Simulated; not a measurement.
## How many bands does the GW gap of GaAs (4H polytype) (P6_3mc) need?

How do accuracy and time trade against each other in G0W0 on GaAs (4H polytype) (P6_3mc)?

Calculated with an electronic-structure code; G0W0 on PBEsol, plane waves, PAW; PAW set soft_1.

### Step 1. The structure

The structure is hexagonal, space group P6_3mc (No. 186). The conventional cell has a = 3.996 Å, b = 3.996 Å, c = 13.093 Å, α = 90.00°, β = 90.00°, γ = 120.00°. Nearest to Ga lie 4 As at 2.45 Å. Nearest to Ga lie 4 As at 2.45 to 2.46 Å. Nearest to As lie 4 Ga at 2.45 Å. Nearest to As lie 4 Ga at 2.45 to 2.46 Å. Farther neighbours are not listed.

The structure was relaxed with PBEsol. This is not the form that GaAs usually takes at ambient conditions. The runs that relaxed it are not among those shown.

### Step 2. 88 empty bands, screening to 36 eV

G0W0 replaces the xc potential by the self-energy, built once from these orbitals. Only a window of levels is corrected, while the sums run over the empty bands that the input names. This step takes PAW set soft_1 files.

The input, input.yaml:

```yaml
crystal:
  lattice:
    - [3.9962242475, 0.0, 0.0]
    - [-1.9981121237, 3.4608317175, 0.0]
    - [0.0, 0.0, 13.0929562395]
  atoms:
    - { symbol: Ga, position: [0.0, 0.0, 0.0003025192] }
    - { symbol: Ga, position: [0.3333333333, 0.6666666667, 0.249807979] }
    - { symbol: Ga, position: [0.0, 0.0, 0.5003025192] }
    - { symbol: Ga, position: [0.6666666667, 0.3333333333, 0.749807979] }
    - { symbol: As, position: [0.0, 0.0, 0.1870754393] }
    - { symbol: As, position: [0.3333333333, 0.6666666667, 0.4378140625] }
    - { symbol: As, position: [0.0, 0.0, 0.6870754393] }
    - { symbol: As, position: [0.6666666667, 0.3333333333, 0.9378140625] }
kpoints:
  mp_grid: { grid: [6, 6, 2] }
hamiltonian:
  xc: pbesol
  pseudopotentials: { kind: paw, paw: { folder: soft_1 }, xc_functional: pbe }
scf:
  occupations: { method: fixed }
gw:
  n_empty_bands: 88
  ecut_chi: 36
  qp_bands: [v2, c2]
  qp_kpoints: band_edges
  screening: { model: contour_deformation }
```

Started as:

```console
dft run input.yaml --threads 8 --pin off --max-ram 17510MiB --backend cpu --events-out ev --progress --plain --runs-dir out
```

Numbers of over 12 decimals in the logs are rounded to 6 here.

The log of the run:

```text
Engine: dft, aarch64-unknown-linux-gnu
Pseudopotentials: kind: paw
Pseudopotential: Ga, paw, valence charge 13, recommended cutoff 420 eV (normal), soft_1/Ga.paw
Pseudopotential: As, paw, valence charge 15, recommended cutoff 420 eV (normal), soft_1/As.paw
Functional definition: PBEsol
  exchange = pbesol_x
  correlation = pbesol_c
Crystal: 8 atoms, lattice volume = 181.079 Å³
Basis set: ecut = 420 eV, 3547 PW (Γ)
Bands: 68, of which v1, the nominal top of the filled ones, is band 56 counted from 1 (55 counted from 0)
Symmetry: 12 space group operations
Space group: P63mc (ITA 186), of the structure as read, at distance tolerance 5.7e-5 Å
k-points: 14 of 72
Non-local potential: Ga, projectors of the file, l = 0: 2, l = 1: 2, l = 2: 3, l = 3: 1
Non-local potential: As, projectors of the file, l = 0: 2, l = 1: 2, l = 2: 3, l = 3: 1
PAW form: soft (Blöchl's): semilocal exchange-correlation on the pseudo side does not see the compensation charge
PAW frozen core: Ga, regenerated for the run's functional, and the local potential with it (the file was generated under x = pbe(κ = 0.804, μ = 0.219515), c = pbe(β = 0.066725))
PAW frozen core: As, regenerated for the run's functional, and the local potential with it (the file was generated under x = pbe(κ = 0.804, μ = 0.219515), c = pbe(β = 0.066725))
PAW one-centre angular grid: Ga, 590 points (default); XC on 64 Gauss nodes
PAW one-centre angular grid: As, 590 points (default); XC on 64 Gauss nodes
Initial density: superposition of atomic densities (chi_scale 0.1, normalization cell, long waves kept (reshape's long-wave potential 0.00 eV rms))
Initial wavefunctions: pseudopotential atomic-orbital guess
Functional: x = pbesol(κ = 0.804, μ = 0.123457), c = pbesol(β = 0.046)
SCF iter   1: F=—  HF=-34227.847796 eV  |F-HF|=—  |Δ(HF+E_count)|=         —  Δρ=4.32e-2  dr2=1.89e0  ethr=3.10e-3  ⟨swp⟩=4.8  Hψ=2957  notcnv=0  defer=129
preconditioner: auto → Resta (q_TF=auto, 2.518 Å⁻¹)  ε∞=3.5  [insulator: Δε(μ)=0.494 eV  Ē_g=14.837 eV  n_scr=52 (ndim 8)  ℏωp=23.4 eV  f_vac=0.009  ε∞_Penn≈3.5]
SCF iter   2: F=—  HF=-34227.557841 eV  |F-HF|=—  |Δ(HF+E_count)|=   2.90e-1  Δρ=2.35e-2  dr2=6.59e-1  ethr=1.69e-3  ⟨swp⟩=2.0  Hψ=1138  notcnv=0  defer=136
SCF iter   3: F=—  HF=-34227.393432 eV  |F-HF|=—  |Δ(HF+E_count)|=   1.64e-1  Δρ=2.55e-3  dr2=1.70e-2  ethr=5.89e-4  ⟨swp⟩=3.0  Hψ=1399  notcnv=0  defer=134
SCF iter   4: F=—  HF=-34227.385852 eV  |F-HF|=—  |Δ(HF+E_count)|=   7.58e-3  Δρ=1.91e-3  dr2=5.58e-3  ethr=1.52e-5  ⟨swp⟩=2.6  Hψ=1426  notcnv=0  defer=139
SCF iter   5: F=—  HF=-34227.388231 eV  |F-HF|=—  |Δ(HF+E_count)|=   2.38e-3  Δρ=6.87e-4  dr2=9.03e-4  ethr=4.99e-6  ⟨swp⟩=2.0  Hψ=1394  notcnv=0  defer=139
SCF iter   6: F=—  HF=-34227.388587 eV  |F-HF|=—  |Δ(HF+E_count)|=   3.56e-4  Δρ=2.50e-4  dr2=8.94e-5  ethr=8.06e-7  ⟨swp⟩=2.0  Hψ=1674  notcnv=0  defer=139
SCF iter   7: F=—  HF=-34227.388632 eV  |F-HF|=—  |Δ(HF+E_count)|=   4.44e-5  Δρ=4.09e-5  dr2=3.53e-6  ethr=7.98e-8  ⟨swp⟩=2.0  Hψ=1623  notcnv=0  defer=92
SCF iter   8: F=—  HF=-34227.388641 eV  |F-HF|=—  |Δ(HF+E_count)|=   9.34e-6  Δρ=1.37e-5  dr2=3.48e-7  ethr=3.15e-9  ⟨swp⟩=2.0  Hψ=1640  notcnv=0  defer=103
SCF iter   9: F=-34227.388642 eV  HF=-34227.388642 eV  |F-HF|=2.22e-8  |Δ(HF+E_count)|=   5.51e-7  Δρ=4.26e-6  dr2=3.63e-8  ethr=8.93e-11  ⟨swp⟩=9.3  Hψ=4053  notcnv=0
SCF 1 converged in 9 iterations: F = -34227.388642 eV  dr2 = 3.63e-8
  greatest PAW one-centre occupation: 0.999 electrons in one spin orbital (limit 2), on the As atom at site 7 (counted from 0), in its partial waves of l = 2
NSCF: frozen V_eff on 14 k-points
G₀W₀ screening: q 1/14
[... further progress lines ...]
SCF converged after 9 iterations
Free energy (F): -34227.388642 eV
Harris-Foulkes:  -34227.388642 eV  (|F-HF|=2.22e-8)
Internal energy: -34227.388642 eV  (E = F + TS)
E sigma→0 (E₀):  -34227.388642 eV
Fermi energy:    7.812898 eV
--- Per-component energies (eV) ---
  E_band       = -1296.393012
  E_kinetic    = 839.545846
  E_local      = -14668.482546  (includes V_loc(G=0)·N_el)
  E_nonlocal   = -1936.060152
  E_hartree    = 8534.987040
  E_xc         = -531.536221
  E_vxc        = -519.554398  (∫ρ·V_xc dr)
  E_paw        = -15693.110182  (= ΣΔE_a)
  E_vpaw       = -2081.817084  (= ΣTr[D̂ρ^β])
  E_aug_tail   = -0.000988  (compensation charges beyond the density's cutoff)
  E_ewald      = -10780.049077
  E_core_change = 7.317637  (= ΣΔE_core)
  E_smearing   = -0.000000  (= −TS)
  E_closure    = 0.000000  (closes the sum)
  Σ components = -34227.388642   (vs F -34227.388642, Δ=0.00e0)
--- Band table (eV; the first three rows and the last of 14) ---
  k-point 0: bands = [... 52 lower, 7.1417, 7.7316, 7.8129, 7.8129, 8.2522, 8.5778, 9.0369, 9.3438, ... 8 higher]
  k-point 1: bands = [... 52 lower, 7.5751, 7.5751, 7.5751, 7.5751, 8.7318, 8.7318, 9.4448, 9.4448, ... 8 higher]
  k-point 2: bands = [... 52 lower, 6.6608, 6.6739, 7.3388, 7.4743, 9.6754, 9.8380, 10.0611, 10.5871, ... 8 higher]
  k-point 13: bands = [... 52 lower, 5.3718, 5.3718, 5.6976, 5.6976, 9.9195, 9.9195, 11.1347, 11.1347, ... 8 higher]
--- G₀W₀: contour deformation, 7 samples at zero and on the imaginary axis and 2 off it, 72 q-points, 88 empty bands' worth ---
  eigenvalues of the whole cell's RPA ε∞ on this k-mesh (on a slab, of 1 + 4πα/V) = 39.7720, 56.3736, 56.3736; static W/v taken at q = 0 is 0.019304
  bands read: the sum over 144 bands ends inside a degenerate multiplet in 1 slot, whose members it reads at an even weight; the widest, k=0: bands 144 to 145 (counted from 1) at 1/2 each
  gw.qp_kpoints: band_edges: 11 of 14 stored k-points solved, in 2 passes; an edge of the gap read off the rows below is read off those points alone
    valence top: of the k-points left out ik 8 came nearest to being solved in a further pass, in band 56 (counted from 1, as in the quasiparticle table): it holds the edge there only if its correction is more favourable than any solved in that band by at least 0.962 eV; those differ by 0.174 eV
    conduction bottom: of the k-points left out ik 9 came nearest to being solved in a further pass, in band 57 (counted from 1, as in the quasiparticle table): it holds the edge there only if its correction is more favourable than any solved in that band by at least 1.076 eV; those differ by 0.800 eV
  `?` marks the rows in doubt; gw_qp.tsv's column doubts and the gw_qp event give each row's grounds
    ik  band        ε_KS         Σx   Σc(E_QP)       V_xc       Z   E_QP_lin       E_QP  E_QP is
     0    55      7.8129   -16.8166     1.6516   -15.4295  0.7529     8.0745     8.0774  root
     0    56      7.8129   -16.8166     1.6516   -15.4295  0.7529     8.0745     8.0774  root
     0    57      8.2522   -12.2014    -2.7616   -16.2393  0.7630     9.4101     9.5285  root ?
     0    58      8.5778    -9.8591    -2.9505   -13.7736  0.7615     9.3906     9.5418  root ?
     1    55      7.5751   -16.6201     1.7115   -15.1530  0.7511     7.8170     7.8195  root
     1    56      7.5751   -16.6201     1.7115   -15.1530  0.7511     7.8170     7.8195  root
     1    57      8.7318    -9.7930    -2.9902   -13.7641  0.7609     9.5595     9.7127  root ?
     1    58      8.7318    -9.7930    -2.9902   -13.7641  0.7609     9.5595     9.7127  root ?
     2    55      7.3388   -16.2306     1.6335   -14.8359  0.7505     7.5751     7.5776  root
     2    56      7.4743   -16.5912     1.7461   -15.0863  0.7505     7.7129     7.7155  root
     2    57      9.6754   -10.7354    -2.9614   -14.7694  0.7555    10.6079    10.7479  root ?
     2    58      9.8380    -9.3763    -3.4114   -13.4827  0.7552    10.6162    10.5329  root ?
     3    55      7.1996   -16.3744     1.8112   -14.7764  0.7481     7.4108     7.4128  root
     3    56      7.1996   -16.3744     1.8112   -14.7764  0.7481     7.4108     7.4128  root
     3    57      9.7199    -9.2833    -3.3901   -13.3731  0.7562    10.5049    10.4196  root ?
     3    58      9.7199    -9.2833    -3.3901   -13.3731  0.7562    10.5049    10.4196  root ?
     4    55      6.4774   -15.6082     1.8472   -13.9184  0.7425     6.6335     6.6347  root
     4    56      6.8807   -16.3214     1.9504   -14.5637  0.7452     7.0716     7.0734  root
     4    57      9.1916    -8.4816    -3.2871   -12.3370  0.7612     9.7989     9.7600  root
     4    58      9.3147    -9.0781    -3.2874   -13.0150  0.7598    10.0275     9.9641  root ?
     5    55      6.5797   -16.1200     2.0266   -14.2548  0.7419     6.7398     6.7411  root
     5    56      6.5797   -16.1200     2.0266   -14.2548  0.7419     6.7398     6.7411  root
     5    57      9.2027    -8.5290    -3.2808   -12.3955  0.7609     9.8316     9.7884  root
     5    58      9.2027    -8.5290    -3.2808   -12.3955  0.7609     9.8316     9.7884  root
     6    55      6.2898   -15.8495     2.0379   -13.9574  0.7397     6.4345     6.4356  root
     6    56      6.6279   -16.2382     2.0415   -14.3705  0.7427     6.8002     6.8016  root
     6    57      8.7963    -9.2568    -3.1947   -13.1030  0.7627     9.5116     9.4477  root ?
     6    58      8.9155    -8.2459    -3.2783   -12.0580  0.7631     9.4806     9.4491  root
     7    55      6.3211   -16.0455     2.1224   -14.0655  0.7392     6.4625     6.4635  root
     7    56      6.3211   -16.0455     2.1224   -14.0655  0.7392     6.4625     6.4635  root
     7    57      9.2014    -8.1758    -3.3392   -12.0462  0.7610     9.7636     9.7325  root
     7    58      9.2014    -8.1758    -3.3392   -12.0462  0.7610     9.7636     9.7325  root
    10    55      5.9142   -15.8182     2.1903   -13.7556  0.7350     6.0410     6.0419  root
    10    56      6.0992   -15.6876     2.0756   -13.7333  0.7370     6.2197     6.2205  root
    10    57      9.6402    -8.3544    -3.4195   -12.3462  0.7592    10.2527    10.2125  root
    10    58      9.9598    -9.2719    -3.3733   -13.3023  0.7558    10.6837    10.6169  root ?
    12    55      5.4844   -15.4116     2.2911   -13.1886  0.7272     5.5521     5.5524  root
    12    56      6.1127   -16.0109     2.1626   -13.9993  0.7377     6.2625     6.2637  root
    12    57      9.9115    -8.7200    -3.5702   -12.9486  0.7564    10.6375    10.5700  root ?
    12    58     10.6982    -8.5301    -3.7009   -12.8616  0.7488    11.3866    11.3288  root ?
    13    55      5.6976   -15.6860     2.2812   -13.4951  0.7302     5.7875     5.7879  root
    13    56      5.6976   -15.6860     2.2812   -13.4951  0.7302     5.7875     5.7879  root
    13    57      9.9195    -7.4555    -3.5049   -11.4370  0.7597    10.4188    10.3960  root
    13    58      9.9195    -7.4555    -3.5049   -11.4370  0.7597    10.4188    10.3960  root
```

It took 46 s on 8 threads of Arm Neoverse V2, shared host; peak memory 1.5 GiB; 5.4 min of CPU time.

Reading the cycles: dr2 is the Hartree energy of the density residual (eV), the measure of convergence; HF is the Harris–Foulkes estimate of the energy, which meets the free energy F at convergence.

Numbers from this step:

| Property | Result |
| --- | --- |
| bands summed | 144 |
| RPA ε∞ on this mesh (eigenvalues) | 39.77, 56.37, 56.37 |
| plane waves in the screening matrix | 79 |
| q-points in the mesh | 72 |
| G0W0 gap on the mesh | 1.370 eV |
| k of the valence top | 0, 0, 0 |
| k of the conduction bottom | 0, -0.5, 0 |
| starting gap on the mesh | 0.4393 eV |
| Z at the valence top | 0.7529 |
| Z at the conduction bottom | 0.7627 |
| least direct G0W0 gap on the computed points | 1.451 eV |

The gap on the mesh goes from 0.44 eV to 1.37 eV, a correction of +0.93 eV, though a band edge has moved to another state. The program marks an edge row as in doubt.

### Step 3. 251 empty bands, screening to 72 eV

Bands and screening cutoff are moved together, since each hides the error of the other.

input.yaml, as its differences from that of step 2:

```diff
@@ -22,4 +22,4 @@
 gw:
-  n_empty_bands: 88
-  ecut_chi: 36
+  n_empty_bands: 251
+  ecut_chi: 72
   qp_bands: [v2, c2]
```

The log of the run:

```text
[...]
Crystal: 8 atoms, lattice volume = 181.079 Å³
Basis set: ecut = 420 eV, 3547 PW (Γ)
Bands: 68, of which v1, the nominal top of the filled ones, is band 56 counted from 1 (55 counted from 0)
Symmetry: 12 space group operations
[...]
k-points: 14 of 72
[...]
SCF iter   1: F=—  HF=-34227.847796 eV  |F-HF|=—  |Δ(HF+E_count)|=         —  Δρ=4.32e-2  dr2=1.89e0  ethr=3.10e-3  ⟨swp⟩=4.8  Hψ=2957  notcnv=0  defer=129
[...]
SCF iter   9: F=-34227.388642 eV  HF=-34227.388642 eV  |F-HF|=2.22e-8  |Δ(HF+E_count)|=   5.51e-7  Δρ=4.26e-6  dr2=3.63e-8  ethr=8.93e-11  ⟨swp⟩=9.3  Hψ=4053  notcnv=0
SCF 1 converged in 9 iterations: F = -34227.388642 eV  dr2 = 3.63e-8
[...]
NSCF: frozen V_eff on 14 k-points
G₀W₀ screening: q 1/14
[... further progress lines ...]
SCF converged after 9 iterations
Free energy (F): -34227.388642 eV
[...]
Internal energy: -34227.388642 eV  (E = F + TS)
E sigma→0 (E₀):  -34227.388642 eV
Fermi energy:    7.812898 eV
[...]
--- Band table (eV; the first three rows and the last of 14) ---
  k-point 0: bands = [... 52 lower, 7.1417, 7.7316, 7.8129, 7.8129, 8.2522, 8.5778, 9.0369, 9.3438, ... 8 higher]
  k-point 1: bands = [... 52 lower, 7.5751, 7.5751, 7.5751, 7.5751, 8.7318, 8.7318, 9.4448, 9.4448, ... 8 higher]
  k-point 2: bands = [... 52 lower, 6.6608, 6.6739, 7.3388, 7.4743, 9.6754, 9.8380, 10.0611, 10.5871, ... 8 higher]
  k-point 13: bands = [... 52 lower, 5.3718, 5.3718, 5.6976, 5.6976, 9.9195, 9.9195, 11.1347, 11.1347, ... 8 higher]
[...]
0    55      7.8129   -16.8166     1.2217   -15.4295  0.7457     7.6459     7.6475  root
     0    56      7.8129   -16.8166     1.2217   -15.4295  0.7457     7.6459     7.6475  root
     0    57      8.2522   -12.2014    -3.3791   -16.2393  0.7571     8.9739     8.9110  root ?
     0    58      8.5778    -9.8591    -3.4892   -13.7736  0.7570     9.0270     9.0031  root
     1    55      7.5751   -16.6201     1.2888   -15.1530  0.7442     7.3949     7.3969  root
     1    56      7.5751   -16.6201     1.2888   -15.1530  0.7442     7.3949     7.3969  root
     1    57      8.7318    -9.7930    -3.5388   -13.7641  0.7564     9.1914     9.1642  root
     1    58      8.7318    -9.7930    -3.5388   -13.7641  0.7564     9.1914     9.1642  root
     2    55      7.3388   -16.2306     1.2177   -14.8359  0.7439     7.1599     7.1618  root
[...]
13    55      5.6976   -15.6860     1.9212   -13.4951  0.7251     5.4223     5.4280  root
    13    56      5.6976   -15.6860     1.9212   -13.4951  0.7251     5.4223     5.4280  root
    13    57      9.9195    -7.4555    -3.7697   -11.4370  0.7567    10.1342    10.1312  root
    13    58      9.9195    -7.4555    -3.7697   -11.4370  0.7567    10.1342    10.1312  root
```

The job ended after 2.7 min (8 threads; peak memory 3.4 GiB).

This step gave:

* bands summed: 307
* RPA ε∞ on this mesh (eigenvalues): 38.87, 54.74, 54.74
* plane waves in the screening matrix: 253
* q-points in the mesh: 72
* G0W0 gap on the mesh: 1.264 eV
* k of the valence top: 0, 0, 0
* k of the conduction bottom: 0, 0, 0
* starting gap on the mesh: 0.4393 eV
* Z at the valence top: 0.7457
* Z at the conduction bottom: 0.7571
* least direct G0W0 gap on the computed points: 1.264 eV

Against the run with 6×6×2 mesh, 88 empty bands, screening to 36 eV, PAW set soft_1 files, the gap moves by −0.11 eV.

### Step 4. 540 empty bands, screening to 120 eV

input.yaml, as its differences from that of step 3:

```diff
@@ -22,4 +22,4 @@
 gw:
-  n_empty_bands: 251
-  ecut_chi: 72
+  n_empty_bands: 540
+  ecut_chi: 120.0
   qp_bands: [v2, c2]
```

The log of the run:

```text
[...]
Crystal: 8 atoms, lattice volume = 181.079 Å³
Basis set: ecut = 420 eV, 3547 PW (Γ)
Bands: 68, of which v1, the nominal top of the filled ones, is band 56 counted from 1 (55 counted from 0)
Symmetry: 12 space group operations
[...]
k-points: 14 of 72
[...]
12    58     10.6982    -8.5301    -4.1672   -12.8616  0.7445    10.8641    10.8624  root
    13    55      5.6976   -15.6860     1.7460   -13.4951  0.7249     5.2297     5.2527  root ?
    13    56      5.6976   -15.6860     1.7460   -13.4951  0.7249     5.2297     5.2527  root ?
    13    57      9.9195    -7.4555    -3.8954   -11.4370  0.7567    10.0059    10.0055  root
    13    58      9.9195    -7.4555    -3.8954   -11.4370  0.7567    10.0059    10.0055  root
[key lines of the parts left out:]
SCF converged after 9 iterations
Free energy (F): -34227.388642 eV
Fermi energy:    7.812898 eV
```

Run time: 16 min. Hardware: 8 threads; peak memory 8.5 GiB; 2 h of CPU time.

This step gave:

* bands summed: 596
* RPA ε∞ on this mesh (eigenvalues): 38.91, 54.79, 54.79
* plane waves in the screening matrix: 563
* G0W0 gap on the mesh: 1.228 eV
* k of the valence top: 0, 0, 0
* k of the conduction bottom: 0, 0, 0
* starting gap on the mesh: 0.4393 eV
* least direct G0W0 gap on the computed points: 1.228 eV

Against the run with 6×6×2 mesh, 251 empty bands, screening to 72 eV, PAW set soft_1 files, the gap moves by −0.04 eV.

### Step 5. The runs together

Times are wall times on 8 threads of Arm Neoverse V2, shared host, good to a factor of about two.

```
 mesh           files            frequency  bands summed  cutoff (eV)  start (eV)  G0W0 (eV)     time  host memory (GiB)
6×6×2  PAW set soft_1  contour deformation           144           36       0.439      1.370     46 s                1.5
6×6×2  PAW set soft_1  contour deformation           307           72       0.439      1.264  2.7 min                3.4
6×6×2  PAW set soft_1  contour deformation           596          120       0.439      1.228   16 min                8.5
```

The parts of the quasiparticle energy at the two band edges (eV; QP = start + Σx + Σc − Vxc):

```
      run               edge  start      Σx     Σc     Vxc     Z    QP
144 bands        valence top   7.81  -16.82   1.65  -15.43  0.75  8.08
144 bands  conduction bottom   8.80   -9.26  -3.19  -13.10  0.76  9.45
307 bands        valence top   7.81  -16.82   1.22  -15.43  0.75  7.65
307 bands  conduction bottom   8.25  -12.20  -3.38  -16.24  0.76  8.91
596 bands        valence top   7.81  -16.82   1.00  -15.43  0.74  7.43
596 bands  conduction bottom   8.25  -12.20  -3.63  -16.24  0.76  8.66
```

 Where G0W0 reorders the edges (144 bands), the two states listed lie further apart at the start than the starting gap.

### Step 6. Outcome

```json
{"144 bands, 36 eV": "1.370 eV", "307 bands, 72 eV": "1.264 eV", "596 bands, 120 eV": "1.228 eV", "mesh and start": "6×6×2, PBEsol"}
```

In words: From 144 to 596 bands the gap moves by −0.14 eV while the time grows 21-fold. The 6×6×2 mesh is coarse for this cell (its supercell is 24 Å along the shortest edge). The RPA ε∞ on it, from the PBEsol start, is 38.91 and 54.79; such meshes misread the long-range screening, most where the gap is narrow. The RPA ε∞ on this mesh reaches over 25; with a narrow direct gap a coarse mesh can overstate it, and the correction is then too small. The many-body steps are scalar-relativistic: spin-orbit coupling is not in them.

[Paths, hosts, dates, memory and timing lines, banners, echoed tables and standing remarks are left out of the program output.]

[Logs are printed without paths, hosts, clocks, repeated set-up lines and the standing remarks that a program may print on its own settings, such as how far it seeks lower states.]

[Runs of the session that timed out or met a known fault of the program may be left out.]

[Cells called generated may have been cut or substituted from an entry of the Crystallography Open Database or the Materials Project.]

[Hosts, paths, dates, database ids (printed as entryN), source tags and the programs' standing remarks are cut or masked in the printed files.]
